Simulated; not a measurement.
## YSb (model cell, started as zinc blende): phonon inputs changed

Wanted: the effect of changed and faulty phonon settings on YSb (model cell, started as zinc blende).

Method: DFT LDA, scalar-relativistic, plane waves, PAW.

The structure was built from a prototype and need not be the compound's stable phase.

**1. The structure**

The structure is cubic, space group F-43m (No. 216). The conventional cell has a = 6.792 Å, b = 6.792 Å, c = 6.792 Å, α = 90.00°, β = 90.00°, γ = 90.00°. Nearest to Y lie 4 Sb at 2.94 Å. Nearest to Sb lie 4 Y at 2.94 Å. Farther neighbours are not listed.

Coordinates:

```
Y Sb
1.0
     0.00000    3.39580    3.39580
     3.39580    0.00000    3.39580
     3.39580    3.39580    0.00000
Y Sb
1 1
Direct
  0.00000 0.00000 0.00000
  0.25000 0.25000 0.25000
```

**2. Zone-centre response**

The cell comes from relaxations at this level that are not shown. The zone centre comes first: it holds the modes that light can see, as far as symmetry allows. The response to a homogeneous field gives the Born charges and the dielectric tensor, and its change with displacement the Raman tensors.

The input, input.yaml:

```yaml
crystal:
  lattice:
    - [0.0, 3.3958013813, 3.3958013813]
    - [3.3958013813, 0.0, 3.3958013813]
    - [3.3958013813, 3.3958013813, 0.0]
  atoms:
    - { symbol: "Y", position: [0.0, 0.0, 0.0] }
    - { symbol: Sb, position: [0.25, 0.25, 0.25] }
kpoints:
  mp_grid: { grid: [8, 8, 8] }
hamiltonian:
  xc: lda
scf:
  occupations: { method: fixed }
output:
  eigenvalues: true
phonons:
  method: dfpt
  dielectric: true
  rigid_motions: translations
  raman: true
```

The run is started by

```bash
$ dft run input.yaml --threads 4 --pin off --max-ram 7168MiB --backend cpu --events-out ev --progress --plain --runs-dir out
```

Numbers of over 12 decimals in the logs are rounded to 6 here.

What it wrote:

```text
Engine: dft, aarch64-unknown-linux-gnu
Pseudopotentials: kind: paw
Pseudopotential: Y, paw, valence charge 11, recommended cutoff 420 eV (normal), Y.paw
Pseudopotential: Sb, paw, valence charge 15, recommended cutoff 420 eV (normal), Sb.paw
Functional definition: SPW92
  exchange = slater_x
  correlation = pw_c
Crystal: 2 atoms, lattice volume = 78.317 Å³
Basis set: ecut = 420 eV, 1471 PW (Γ), exchange–correlation on 72×72×72 points (8 copies of the dense FFT grid, shifted against one another)
Bands: 17, of which v1, the nominal top of the filled ones, is band 13 counted from 1 (12 counted from 0)
Symmetry: 24 space group operations
k-points: 95 of 512 (irreducible under 4 space group operations, time reversal used)
Non-local potential: Y, projectors of the file, l = 0: 3, l = 1: 2, l = 2: 2, l = 3: 1
Non-local potential: Sb, projectors of the file, l = 0: 2, l = 1: 2, l = 2: 2, l = 3: 2
PAW form: soft (Blöchl's): semilocal exchange-correlation on the pseudo side does not see the compensation charge
PAW frozen core: Y, regenerated for the run's functional, and the local potential with it (the file was generated under x = pbe(κ = 0.804, μ = 0.219515), c = pbe(β = 0.066725))
PAW frozen core: Sb, regenerated for the run's functional, and the local potential with it (the file was generated under x = pbe(κ = 0.804, μ = 0.219515), c = pbe(β = 0.066725))
PAW one-centre angular grid: Y, 590 points (default); XC on 64 Gauss nodes
PAW one-centre angular grid: Sb, 590 points (default); XC on 64 Gauss nodes
Initial density: superposition of atomic densities (neutral atoms: chi_scale 0, normalization atom), corrected by the library's trained network
Initial wavefunctions: pseudopotential atomic-orbital guess
Functional: x = slater, c = lda
SCF iter   1: F=—  HF=-10082.518525 eV  |F-HF|=—  |Δ(HF+E_count)|=         —  Δρ=5.73e-3  dr2=9.39e-3  ethr=1.77e-3  ⟨swp⟩=5.0  Hψ=6944  notcnv=0  defer=162
preconditioner: auto → none  [insulator: Δε(μ)=1.320 eV  Ē_g=5.662 eV  n_scr=14 (ndim 8)  ℏωp=11.9 eV  f_vac=0.040  ε∞_Penn≈5.4]
SCF iter   2: F=—  HF=-10082.517578 eV  |F-HF|=—  |Δ(HF+E_count)|=   9.47e-4  Δρ=2.52e-3  dr2=1.76e-3  ethr=3.61e-5  ⟨swp⟩=2.4  Hψ=3213  notcnv=0  defer=184
SCF iter   3: F=—  HF=-10082.517654 eV  |F-HF|=—  |Δ(HF+E_count)|=   7.59e-5  Δρ=4.64e-4  dr2=3.15e-4  ethr=6.76e-6  ⟨swp⟩=2.9  Hψ=3045  notcnv=0  defer=188
SCF iter   4: F=—  HF=-10082.517554 eV  |F-HF|=—  |Δ(HF+E_count)|=   1.00e-4  Δρ=1.23e-4  dr2=1.27e-5  ethr=1.21e-6  ⟨swp⟩=2.8  Hψ=2890  notcnv=0  defer=183
SCF iter   5: F=—  HF=-10082.517552 eV  |F-HF|=—  |Δ(HF+E_count)|=   1.62e-6  Δρ=1.62e-5  dr2=2.14e-7  ethr=4.87e-8  ⟨swp⟩=2.0  Hψ=1916  notcnv=0  defer=2
SCF iter   6: F=—  HF=-10082.517552 eV  |F-HF|=—  |Δ(HF+E_count)|=   3.93e-7  Δρ=3.11e-6  dr2=3.19e-9  ethr=8.22e-10  ⟨swp⟩=2.0  Hψ=1980  notcnv=0
SCF iter   7: F=-10082.517552 eV  HF=-10082.517552 eV  |F-HF|=1.46e-11  |Δ(HF+E_count)|=   1.69e-9  Δρ=3.87e-7  dr2=5.72e-11  ethr=1.00e-12  ⟨swp⟩=7.0  Hψ=10355  notcnv=0
SCF 1 converged in 7 iterations: F = -10082.517552 eV  dr2 = 5.72e-11
  greatest PAW one-centre occupation: 0.997 electrons in one spin orbital (limit 2), on the Sb atom at site 1 (counted from 0), in its partial waves of l = 2
DFPT response loops at Γ: preconditioner auto → none (the input reference at scf.mixing.eps_inf says where Resta's filter doesn't serve); β = 0.50; Broyden in place of MSR1
── the response to a field inside a basis, on 8×8×8 k-points: an SCF that follows is theirs, and a resumed run solves both again ──
Bands: 14, of which v1, the nominal top of the filled ones, is band 13 counted from 1 (12 counted from 0)
k-points: 60
Initial density: handed on by an earlier stage of this run
Initial wavefunctions: pseudopotential atomic-orbital guess (no wavefunctions were taken with the density)
Eigensolver: Dense (60 Hₖ)
SCF iter   1: F=—  HF=-10082.515985 eV  |F-HF|=—  |Δ(HF+E_count)|=         —  Δρ=6.24e-5  dr2=5.19e-7  ethr=1.00e-1
preconditioner: auto → none  [insulator: Δε(μ)=1.340 eV  Ē_g=4.538 eV  n_scr=14 (ndim 8)  ℏωp=11.9 eV  f_vac=0.035  ε∞_Penn≈7.8]
SCF iter   2: F=—  HF=-10082.515986 eV  |F-HF|=—  |Δ(HF+E_count)|=   3.90e-7  Δρ=3.03e-5  dr2=1.19e-7  ethr=2.00e-9
SCF iter   3: F=—  HF=-10082.515986 eV  |F-HF|=—  |Δ(HF+E_count)|=   1.47e-7  Δρ=1.96e-6  dr2=2.38e-9  ethr=4.60e-10
SCF iter   4: F=—  HF=-10082.515986 eV  |F-HF|=—  |Δ(HF+E_count)|=  2.16e-10  Δρ=4.65e-7  dr2=2.10e-10  ethr=9.17e-12
SCF iter   5: F=-10082.515986 eV  HF=-10082.515986 eV  |F-HF|=1.09e-11  |Δ(HF+E_count)|=  3.64e-11  Δρ=1.66e-7  dr2=1.94e-11  ethr=1.00e-12
SCF 1 converged in 5 iterations: F = -10082.515986 eV  dr2 = 1.94e-11
DFPT response loops at Γ: mixed as the last ones told, above
DFPT response loops at Γ: mixed as the last ones told, above
SCF converged after 7 iterations
Free energy (F): -10082.517552 eV
Harris-Foulkes:  -10082.517552 eV  (|F-HF|=1.46e-11)
Internal energy: -10082.517552 eV  (E = F + TS)
E sigma→0 (E₀):  -10082.517552 eV
Fermi energy:    5.512906 eV
--- Per-component energies (eV) ---
  E_band       = -360.597587
  E_kinetic    = 514.874039
  E_local      = -2744.594060  (includes V_loc(G=0)·N_el)
  E_nonlocal   = 421.506942
  E_hartree    = 1149.198867
  E_xc         = -309.503442
  E_vxc        = -295.813111  (∫ρ·V_xc dr)
  E_paw        = -7152.629821  (= ΣΔE_a)
  E_vpaw       = -554.969455  (= ΣTr[D̂ρ^β])
  E_aug_tail   = -0.000001  (compensation charges beyond the density's cutoff)
  E_ewald      = -1962.258486
  E_core_change = 0.888409  (= ΣΔE_core)
  E_smearing   = -0.000000  (= −TS)
  E_closure    = 0.000000  (closes the sum)
  Σ components = -10082.517552   (vs F -10082.517552, Δ=0.00e0)
--- Band table (eV; the first three rows and the last of 95) ---
  k-point 0: bands = [... 9 lower, -2.6667, 4.8889, 4.8889, 4.8889, 8.2482, 8.2482, 8.3390, 11.8935]
  k-point 1: bands = [... 9 lower, -2.5838, 4.6103, 4.9351, 4.9351, 8.1800, 8.1800, 8.8402, 11.2034]
  k-point 2: bands = [... 9 lower, -2.3754, 4.1302, 5.0353, 5.0353, 8.1353, 8.1353, 9.5613, 10.0973]
  k-point 94: bands = [... 9 lower, -1.8489, 4.2773, 4.2881, 5.4240, 6.9258, 8.2208, 8.7092, 9.3026]
--- Phonons (Γ-DFPT): 2 representative perturbations + reference, on 95 of 512 k-points (Σ response iterations 6) ---
  k mesh reduced under 4 symmetry operations, with k and −k counted as one. Each operation leaves every solved perturbation unchanged. A smaller set is not considered because the run solves the response to a homogeneous field
  ASR residual: 1.020e-4 → 0.000e0 eV/Å²; symmetrization residual: 3.574e-5 eV/Å²
  ASR residual per site (eV/Å²): 1.02e-4 9.95e-5
  Γ frequencies (cm⁻¹): 0.00 0.00 0.00 174.36 174.36 174.36
  ε∞ (high-frequency dielectric tensor):
        8.129648     0.000000     0.000000
        0.000000     8.129648    -0.000000
        0.000000    -0.000000     8.129648
  ε⁰ (static dielectric tensor: ions relaxed, cell fixed):
       11.099227    -0.000000     0.000000
       -0.000000    11.099227    -0.000000
        0.000000    -0.000000    11.099227
  ε⁰ − ε∞ (ionic part):
        2.969579    -0.000000     0.000000
       -0.000000     2.969579    -0.000000
        0.000000    -0.000000     2.969579
  softest optical mode at Γ: 174.36 cm⁻¹; the repairs (sum rule, projections) moved no ω² at Γ by more than (0.98 cm⁻¹)²
  Born effective charges Z* (e; rows j = field, columns β = displacement):
    site 0:
         2.71723   -0.00000    0.00000
        -0.00000    2.71723    0.00000
         0.00000    0.00000    2.71723
    site 1:
        -2.71723    0.00000   -0.00000
         0.00000   -2.71723   -0.00000
        -0.00000   -0.00000   -2.71723
  Z* charge neutrality: 6.168e-4 e pre-enforcement
  solved inside a basis spanned on kpoints, on 8×8×8 k-points transformed towards the longest dipole: ε∞ is read to err by 2.2e-2, Z* by 1.6e-2 e (field_mesh: kpoints solves on kpoints); Z* is corrected for what the basis lacks
  Raman tensors (in the event stream and the table raman_tensors.tsv): an entry may err by 3.7e-2 Å², one of the second-order susceptibility by 2.5e-1 pm/V (basis, points and sum rule); their sum over the sites missed zero by 2.772e-5 Å² ahead of its enforcement
  optical modes at Γ without the LO–TO term, one row a degenerate level:
      ω (cm⁻¹)  modes    IR ((D/Å)²/amu)  static Raman (Å⁴/amu)  depolarisation
        174.36      3             9.9448                12.7538           0.750
  optical modes at Γ + LO–TO along q̂ = [1.0000, 0.0000, 0.0000]:
      ω (cm⁻¹)  modes    IR ((D/Å)²/amu)  static Raman (Å⁴/amu)  depolarisation
        174.36      2             6.6299                 8.5025           0.750
        203.73      1             3.3149                 0.5081           0.750
  optical modes at Γ + LO–TO along q̂ = [0.0000, 1.0000, 0.0000]:
      ω (cm⁻¹)  modes    IR ((D/Å)²/amu)  static Raman (Å⁴/amu)  depolarisation
        174.36      2             6.6299                 8.5025           0.750
        203.73      1             3.3149                 0.5081           0.750
  optical modes at Γ + LO–TO along q̂ = [0.0000, 0.0000, 1.0000]:
      ω (cm⁻¹)  modes    IR ((D/Å)²/amu)  static Raman (Å⁴/amu)  depolarisation
        174.36      2             6.6299                 8.5025           0.750
        203.73      1             3.3149                 0.5081           0.750
```

Run time: 87 s. Hardware: 4 threads of Arm Neoverse V2, shared host; peak memory 0.98 GiB.

The column dr2 measures how far the density is from self-consistency, as an energy; F and HF (Harris–Foulkes) agree once it is small.

Numbers from this step:

* gap on the k-mesh: 1.310 eV
* volume per atom: 39.16 Å³
* sum-rule residual before enforcement: 1.02e-4 eV/Å²
* miss of the charge sum rule: 6.17e-4 e
* estimated error of the dielectric tensor: 0.02179
* estimated error of the Born charges: 0.01583 e
* point group: -43m
* highest optical mode at the zone centre (no LO-TO term): 174.4 cm⁻¹
* lowest optical zone-centre mode: 174.4 cm⁻¹
* mean high-frequency dielectric constant: 8.130
* largest Born charge (third of the trace): 2.717 e
* mean static dielectric constant: 11.10
* top of the zone-centre spectrum with the field: 203.7 cm⁻¹

Without the LO-TO term. Patterns of degenerate modes are one choice out of their space. The modes at Γ (shares of kinetic energy by element, %):

| mode | frequency (cm⁻¹) | symmetry | Y % | Sb % |
| --- | --- | --- | --- | --- |
| 1 | 0.0 | acoustic | 42 | 58 |
| 2 | 0.0 | acoustic | 42 | 58 |
| 3 | 0.0 | acoustic | 42 | 58 |
| 4 | 174.4 | T2 | 58 | 42 |
| 5 | 174.4 | T2 | 58 | 42 |
| 6 | 174.4 | T2 | 58 | 42 |

Displacements in mode 6 (174.4 cm⁻¹), the largest set to 1:
```
Y1   0.00 -0.80  1.00
Sb2  0.00  0.59 -0.73
```

Before it was imposed, the acoustic sum rule was missed by 1.0e-4 eV/Å² and the charge sum rule by 6.2e-4 e. Small misses are needed for a sound result but don't prove that mesh and cutoff are converged. The lowest optical mode is real, 174 cm⁻¹.

**3. Response at finite wavevector**

Stability and thermal properties need the whole zone. Linear response on a 4×4×4 q mesh gives force constants as far as a supercell of that size would, and the tensors from the zone-centre run are typed in so that the long-range dipole term is interpolated apart.

input.yaml, the sections that differ from step 2:

```yaml
phonons:
  method: dfpt
  qmesh: [4, 4, 4]
  temperatures: { t_max: 1000, t_step: 50 }
  qpath:
    path:
      - [[0.0, 0.0, 0.0], [-0.5, -0.5, 0.0], [-0.375, -0.375, 0.25]]
      - [[-0.375, 0.0, 0.375], [0.0, 0.0, 0.0], [0.0, 0.0, 0.5], [-0.5, -0.25, 0.25], [-0.5, -0.5, 0.0]]
    npoints: 10
  non_analytic_term:
    high_frequency_dielectric_tensor: [[8.1296, 0.0, 0.0], [0.0, 8.1296, 0.0], [0.0, 0.0, 8.1296]]
    born_effective_charges:
      - { species: "Y", tensor: [[2.7172, 0.0, 0.0], [0.0, 2.7172, 0.0], [0.0, 0.0, 2.7172]] }
      - { species: Sb, tensor: [[-2.7172, 0.0, 0.0], [0.0, -2.7172, 0.0], [0.0, 0.0, -2.7172]] }
    source: "zone-centre run at this cell"
# crystal, kpoints, hamiltonian, scf, output: as in step 2
```

What it wrote:

```text
Warning: phonons: the dynamical matrix that this run interpolates holds no multipole term above the dipole-dipole one, and a site of this crystal is no centre of inversion, so its interpolated transverse optical and acoustic branches and sound speeds can stay off near Gamma, and the density of states and the thermodynamics with them. What a run solves at a wave vector of phonons.qpoints, Gamma apart, where the deck admits one, is free of this, and under fd what a larger phonons.supercell samples
[...]
Crystal: 2 atoms, lattice volume = 78.317 Å³
Basis set: ecut = 420 eV, 1471 PW (Γ), exchange–correlation on 72×72×72 points (8 copies of the dense FFT grid, shifted against one another)
Bands: 17, of which v1, the nominal top of the filled ones, is band 13 counted from 1 (12 counted from 0)
Symmetry: 24 space group operations
k-points: 29 of 512 (time reversal used)
[...]
SCF iter   1: F=—  HF=-10082.519186 eV  |F-HF|=—  |Δ(HF+E_count)|=         —  Δρ=5.64e-3  dr2=9.09e-3  ethr=1.77e-3  ⟨swp⟩=5.0  Hψ=2126  notcnv=0  defer=48
[...]
SCF iter   9: F=-10082.517552 eV  HF=-10082.517552 eV  |F-HF|=1.82e-12  |Δ(HF+E_count)|=  2.00e-11  Δρ=4.22e-8  dr2=9.53e-13  ethr=1.00e-12  ⟨swp⟩=7.9  Hψ=2660  notcnv=0
SCF 1 converged in 9 iterations: F = -10082.517552 eV  dr2 = 9.53e-13
[...]
NSCF: frozen V_eff on 29 k-points
[...]
DFPT response loops at q = (0, 0, 0) (fractional): preconditioner auto → none (the input reference at scf.mixing.eps_inf says where Resta's filter doesn't serve); β = 0.50; Broyden in place of MSR1
[...]
SCF converged after 9 iterations
Free energy (F): -10082.517552 eV
[...]
Internal energy: -10082.517552 eV  (E = F + TS)
E sigma→0 (E₀):  -10082.517552 eV
Fermi energy:    5.512905 eV
[...]
--- Band table (eV; the first three rows and the last of 29) ---
  k-point 0: bands = [... 9 lower, -2.6667, 4.8889, 4.8889, 4.8889, 8.2482, 8.2482, 8.3390, 11.8935]
  k-point 1: bands = [... 9 lower, -2.5838, 4.6103, 4.9351, 4.9351, 8.1800, 8.1800, 8.8401, 11.2034]
  k-point 2: bands = [... 9 lower, -2.3754, 4.1302, 5.0353, 5.0353, 8.1353, 8.1353, 9.5613, 10.0973]
  k-point 28: bands = [... 9 lower, -1.8489, 4.2772, 4.2881, 5.4240, 6.9258, 8.2208, 8.7092, 9.3026]
--- Phonons (Γ-DFPT): 2 representative perturbations + reference (Σ response iterations 6) ---
  ASR residual: 3.329e-5 → 0.000e0 eV/Å²; symmetrization residual: 3.463e-5 eV/Å²
  ASR residual per site (eV/Å²): 3.19e-5 3.33e-5
  Γ frequencies (cm⁻¹): 0.00 0.00 0.00 174.36 174.36 174.36
--- Phonons (arbitrary-q DFPT): 8 irreducible q on the 4×4×4 mesh ---
  q = [0.0000, 0.0000, 0.0000] (star 1, of the zone-centre solve; hermiticity 1.21e-5, symmetrization 4.54e-12): -0.00 -0.00 -0.00 174.36 174.36 174.36
  q = [0.0000, 0.0000, 0.2500] (star 8, 2 solved perturbations on 288 of 512 k-point pairs; hermiticity 3.52e-6, symmetrization 7.96e-12): 13.22 13.22 67.86 174.42 174.42 192.85
[...]
q = [0.0000, 0.2500, 0.2500] (star 6, 4 solved perturbations in 528 linear systems a pass and spin channel, the states on 164 of 512 k-point pairs; hermiticity 8.13e-6, symmetrization 1.42e-13): 22.30 22.30 74.98 172.49 172.49 190.67
[...]
sum rule: each row above includes the acoustic sum rule's correction from the zone centre's row sums; it moved no ω² by more than (0.31 cm⁻¹)²
  mesh force constants: q→R imaginary residual 2.28e-18; ASR residual 3.329e-5 → 0.000e0 eV/Å²; symmetrization residual 2.665e-15 eV/Å²
  interpolated dispersion: 63 rows × 6 modes
  density of states and harmonic sums: on the 16×16×16 q-mesh, interpolated from the force constants of a 4×4×4 supercell (with the dipole–dipole term of supplied tensors)
  largest difference from the sums on the solved wave vectors: F 4.38e-3 eV, S 6.42e-6 and C_V 2.04e-6 eV/K
  zero-point energy: 0.042161 eV/cell   skipped modes (ω ≤ 0): 13, of them read as no rigid motion or as one in doubt: 10 (2.246e-2 modes/cell left out, lowest -5.08 cm⁻¹)   left out of the sums: 3.87e-3 of the cell's modes: C_V's classical limit lies that fraction below 3 k_B per atom; for a crystal, a wire or a layer, F and S can be off by more, and a phonons.interpolated_qmesh denser along its periods is the remedy for the sampling
```

The job ended after 2.4 min (4 threads; peak memory 1.6 GiB; 9.5 min of CPU time).

Numbers from this step:

* sum-rule residual before enforcement: 3.33e-5 eV/Å²
* lowest frequency on the path: -5.862 cm⁻¹
* highest frequency on the path or at a solved wavevector: 203.7 cm⁻¹
* lowest mode on the q mesh (acoustic modes at Γ apart): 13.22 cm⁻¹

Frequencies (cm⁻¹) solved at each irreducible wavevector; negative means imaginary. Frequencies by wavevector, by row:

| q in reciprocal lattice units | star | mode 1 | mode 2 | mode 3 | mode 4 | mode 5 | mode 6 |
| --- | --- | --- | --- | --- | --- | --- | --- |
| 0 0 0 | 1 | 0 | 0 | 0 | 174.4 | 174.4 | 174.4 |
| 0 0 0.25 | 8 | 13.2 | 13.2 | 67.9 | 174.4 | 174.4 | 192.8 |
| 0 0 -0.5 | 4 | 19.3 | 19.3 | 106.7 | 174.2 | 174.7 | 174.7 |
| 0 0.25 0.25 | 6 | 22.3 | 22.3 | 75 | 172.5 | 172.5 | 190.7 |
| 0 0.25 -0.5 | 24 | 27.9 | 43.1 | 110.6 | 167.2 | 172.3 | 172.8 |
| 0 0.25 -0.25 | 12 | 21.7 | 43.5 | 97.4 | 172 | 174.1 | 175.2 |
| 0 -0.5 -0.5 | 3 | 33.1 | 33.1 | 127.1 | 161.7 | 170.2 | 170.2 |
| 0.25 -0.5 -0.25 | 6 | 42.8 | 46.3 | 125.5 | 152.8 | 171.2 | 171.6 |

Symmetry leaves 8 wavevectors to solve. The lowest mode among them, the acoustic zeros apart, lies at q = (0, 0, 0.25) and is real, 13.2 cm⁻¹. Between them the interpolated path dips to 6i cm⁻¹.

**4. Test: Anderson mixing at beta 1.5**

The change under test: Anderson mixing at beta 1.5. Strong mixing can keep the SCF from settling. Against the base run the input also has no typed dielectric and Born tensors, no q mesh and a cap on SCF iterations.

input.yaml, the sections that differ from step 3:

```yaml
scf:
  occupations: { method: fixed }
  max_iter: 70
  mixing: { algorithm: anderson, beta: 1.5, ndim: 1, preconditioner: none }
phonons:
  method: dfpt
# crystal, kpoints, hamiltonian, output: as in step 3
```

What it wrote:

```text
Error: invalid value for `scf.mixing.beta`: must be finite and in (0, 1]; got 1.5
```

Wall time 0.01 s (4 threads); peak memory 0.13 GiB.

The input was rejected at the start.

The program's message: “Error: invalid value for `scf.mixing.beta`: must be finite and in (0, 1]; got 1.5”

The fault put into the input: mixing far too strong.

(Part 1 of 2 ends here.)

[Logs are printed without paths, hosts, clocks, repeated set-up lines and the standing remarks that a program may print on its own settings, such as how far it seeks lower states.]

[Hosts, paths, dates, database ids (printed as entryN), source tags and the programs' standing remarks are cut or masked in the printed files.]
